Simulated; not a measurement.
# Gap and tunnelling decay constant in hypothetical CdClF: from r²SCAN to PBEsol

The leakage through a thin insulator depends exponentially on the decay constant of the wave function in the gap, and semilocal density functionals give gaps that are too small. Whoever corrects the gap therefore needs a rule for correcting the decay constant. We test two such rules by changing the functional at fixed geometry. The plane-wave cutoff changes too: it is higher for r²SCAN than for PBEsol.

The test substance is CdClF, a hypothetical compound. Its starting structure was that of layered CdCl₂ with F in place of half of the Cl. The geometry was then relaxed, but its stability was not tested. In the relaxed cell, which both functionals share, successive Cd planes lie too close together to leave open gaps between layers, so it is a compact crystal and not a stack of separate sheets. Tunnelling runs along the normal of (101), which is inclined to the Cd planes.

## The loop in the gap

Two bands with edges $E_c$ and $E_v$, coupled by a momentum matrix element $P$, obey

$$(E-E_c)(E-E_v)=(Ak)^2,\qquad A=\frac{\hbar P}{m_0},$$

when the free-electron term is dropped. In the gap $k=i\kappa$, and $\kappa$ is largest at mid-gap:

$$\kappa_{\max}=\frac{E_g}{2A}.$$

Near an edge the same relation gives a parabola of mass $m=\hbar^2E_g/(2A^2)$. Eliminating $A$ gives Franz's form,

$$\kappa_{\max}=\frac{1}{\hbar}\sqrt{\frac{mE_g}{2}}.$$

Two scaling rules follow. If the coupling stays fixed, the mass follows the gap and $\kappa_{\max}\propto E_g$. If the mass stays fixed, because the curvature comes from other states, $\kappa_{\max}\propto\sqrt{E_g}$.

The dropped term does no harm here. Adding $\hbar^2k^2/2m_0$ to both bands gives, with energies counted from mid-gap,

$$E=-\frac{\hbar^2\kappa^2}{2m_0}\pm\sqrt{\frac{E_g^2}{4}-A^2\kappa^2}.$$

The branches still meet at $\kappa=E_g/2A$; only the energy of the vertex moves down. The masses at the two edges now differ, and $m$ is their harmonic mean.

For a film of thickness $d$ with the electron energy at the vertex and an unchanged prefactor, the transmission changes by

$$f=\exp[-2(\kappa_2-\kappa_1)d].$$

## The numbers

| quantity | symbol | value | unit | origin |
| --- | --- | --- | --- | --- |
| gap before | $E_{g,1}$ | 3.215 | eV | computed [1] |
| largest decay constant before (vertex of the loop) | $\kappa_1$ | 0.3073 | 1/Å | computed [1] |
| gap after | $E_{g,2}$ | 2.418 | eV | computed [2] |
| film thickness | $d$ | 10 | Å | chosen condition |
| computed largest decay constant after | $\kappa_2$ | 0.2560 | 1/Å | computed [2] |

[1] Computed: unnamed code, r2SCAN DFT, plane waves, PAW files; complex bands by layer matching along the plane's normal.

[2] Computed: unnamed code, PBEsol DFT, plane waves, PAW files; complex bands by layer matching along the plane's normal.

Constants: $\hbar^2/2m_0$ = 3.81 eV Å².

The ratio of the gaps is

$$r=\frac{E_{g,2}}{E_{g,1}}=\frac{2.418\ \text{eV}}{3.215\ \text{eV}}=0.7521.$$

The first loop fixes the coupling,

$$A=\frac{E_{g,1}}{2\kappa_1}=\frac{3.215\ \text{eV}}{2\times0.3073\ \text{Å}^{-1}}=5.23\ \text{eV Å},$$

and the mean edge mass, in units of $m_0$,

$$\frac{m}{m_0}=\frac{4(\hbar^2/2m_0)\kappa_1^2}{E_{g,1}}=\frac{4\times3.81\ \text{eV Å}^2\times(0.3073\ \text{Å}^{-1})^2}{3.215\ \text{eV}}=0.448.$$

With the coupling held fixed, the decay constant after the change is

$$\kappa_2^{(A)}=\kappa_1r=0.3073\ \text{Å}^{-1}\times0.7521=0.2311\ \text{Å}^{-1}.$$

With the mass held fixed it is

$$\kappa_2^{(m)}=\kappa_1\sqrt r=0.3073\ \text{Å}^{-1}\times\sqrt{0.7521}=0.2665\ \text{Å}^{-1}.$$

For the film of 10 Å the transmission rises by the factors

$$f^{(A)}=\exp[-2(0.2311-0.3073)\ \text{Å}^{-1}\times10\ \text{Å}]=4.59,$$

$$f^{(m)}=\exp[-2(0.2665-0.3073)\ \text{Å}^{-1}\times10\ \text{Å}]=2.26.$$

The PBEsol loop itself has its vertex at 0.2560 Å⁻¹. Writing $\kappa\propto E_g^{\,n}$ for the two computed loops gives

$$n=\frac{\ln(\kappa_2/\kappa_1)}{\ln r}=\frac{\ln(0.2560/0.3073)}{\ln 0.7521}=0.64.$$

| step | symbol | value | unit |
| --- | --- | --- | --- |
| ratio of the gaps | $r$ | 0.7521 | – |
| coupling that the first loop implies | $A$ | 5.23 | eV Å |
| mean edge mass that it implies | $m$ | 0.448 | m₀ |
| decay constant after, fixed coupling | $\kappa_2^{(A)}$ | 0.2311 | 1/Å |
| decay constant after, fixed mass | $\kappa_2^{(m)}$ | 0.2665 | 1/Å |
| change of the transmission at the top of the loop, fixed coupling | $f^{(A)}$ | 4.59 | – |
| the same, fixed mass | $f^{(m)}$ | 2.26 | – |
| power of the gap that the two computed loops follow | $n$ | 0.64 | – |

## What the comparison shows

| quantity | model | reference value | unit | model less reference |
| --- | --- | --- | --- | --- |
| largest decay constant after, fixed coupling | 0.2311 | 0.2560 (a) | 1/Å | −0.025 (−9.7 %) |
| largest decay constant after, fixed mass | 0.2665 | 0.2560 (a) | 1/Å | +0.011 (+4.1 %) |
| change of the transmission, fixed coupling | 4.59 | 2.79 (a) | – | +1.80 (+65 %) |

(a) Full calculation, as in [2].

The reference for the decay constant is the complex band structure computed with PBEsol. The reference for the transmission is the exponential above with both computed decay constants put in; it is not a transport calculation with electrodes.

Since $\kappa_1$ is an input, the fair test is the change in $\kappa$. The computed drop is 0.0513 Å⁻¹. Fixed coupling predicts 0.0762 Å⁻¹, too much by about half, and fixed mass predicts 0.0408 Å⁻¹, too little by about a fifth. The exponent magnifies such errors: at 10 Å, an error of 0.01 Å⁻¹ in $\kappa$ changes the transmission by about 20 %.

An intermediate power would follow if part of the curvature came from remote bands. Suppose that they add $+\gamma k^2$ to the conduction band and $-\gamma k^2$ to the valence band. The branches then meet where

$$A\kappa+\gamma\kappa^2=\frac{E_g}{2},$$

and differentiation at fixed $A$ and $\gamma$ gives

$$n=\frac{A\kappa+\gamma\kappa^2}{A\kappa+2\gamma\kappa^2}.$$

This runs from 1 for pure coupling to 1/2 for pure remote curvature, and equals 2/3 when the two terms on the left of the vertex condition are equal. The computed power alone would thus suggest that they are of similar size. The shape of the loops speaks against this. With $\gamma=0$ the squared energy separation of the two branches at equal $\kappa$ falls linearly with $\kappa^2$; with two equal terms it would fall faster at first. Both computed loops follow the straight line closely, so remote curvature of this kind is small here.

Two other possible causes remain, and the full calculations decide between them:

- **A changed coupling.** This is what the loops show: each fits the two-band form with its own $A$, which is about a tenth smaller in PBEsol. The mean edge mass therefore falls by less than a tenth while the gap falls by a quarter, and the fixed-mass rule comes closer. Why the coupling differs is not shown; r²SCAN depends on the kinetic-energy density and so alters more than a local potential, which may contribute. The cutoffs differ as well, and without a pair of runs at a common cutoff the part that this plays in the change of $A$, and in the power 0.64, is not known.
- **The choice of gap.** The model needs the gap between the edges that the loop joins. In both full calculations the gap is direct, at the zone centre, and the loop joins just these edges. The choice of gap therefore plays no part in the miss.

For this loop, then, a gap smaller by a quarter lowers the decay constant by about a sixth, and the transmission of the 10 Å film rises by a factor of 2.79. In a film twice as thick that factor is squared. These figures hold for the compact relaxed cell; tunnelling through a crystal with open gaps between its layers was not tested.

The same rules can carry $\kappa$ upward to a gap from a better calculation. A gap larger by a tenth raises $\kappa$ by 5 to 10 %, which lowers the transmission at 10 Å by roughly a quarter to nearly a half. Quoting both limits is safer than treating 0.64 as a constant of the material.

## Range of validity

- **Energy and doping.** The scaling holds for the vertex. At a fixed depth $\delta$ below the conduction edge, the two-band relation without the free-electron term gives $\kappa^2=\delta(E_g-\delta)/A^2$; here, unlike at the vertex, that term does change $\kappa$ somewhat. If doping or the contact pins the Fermi level near an edge, this expression takes over, and at fixed mass and small $\delta$ the gap almost drops out.
- **Thickness.** The film must be thick enough for $2\kappa d\gg1$, yet thin enough for direct tunnelling to dominate. In films only one or two atomic planes thick, interface states and a changed gap take over; in thick films, transport through defects does.
- **Temperature and field.** Thermal emission over the barrier and hopping take over when hot. At high bias the barrier becomes triangular, and $\kappa$ must be integrated along the path.
- **Coupling and parallel momentum.** One isolated pair of bands must form the loop. Where remote bands matter, the vertex condition with $\gamma$ replaces the simple rules. Away from zero parallel momentum another loop, with its own gap and coupling, may carry the current.

Wall times in the study that this comes from, which may hold more runs than are used here (CdClF, 3 atoms, k-mesh 8×8×8), all on 2 threads of Arm Neoverse V2, shared host:

| run | level | cutoff | wall time |
| --- | --- | --- | --- |
| cell relaxation | r2SCAN | 500 eV | 91 s |
| SCF and bands | r2SCAN | 500 eV | 14 s |
| SCF and transmission | r2SCAN | 500 eV | 17 s |
| SCF and bands | PBEsol | 420 eV | 6.2 s |
| SCF and transmission | PBEsol | 420 eV | 8.8 s |
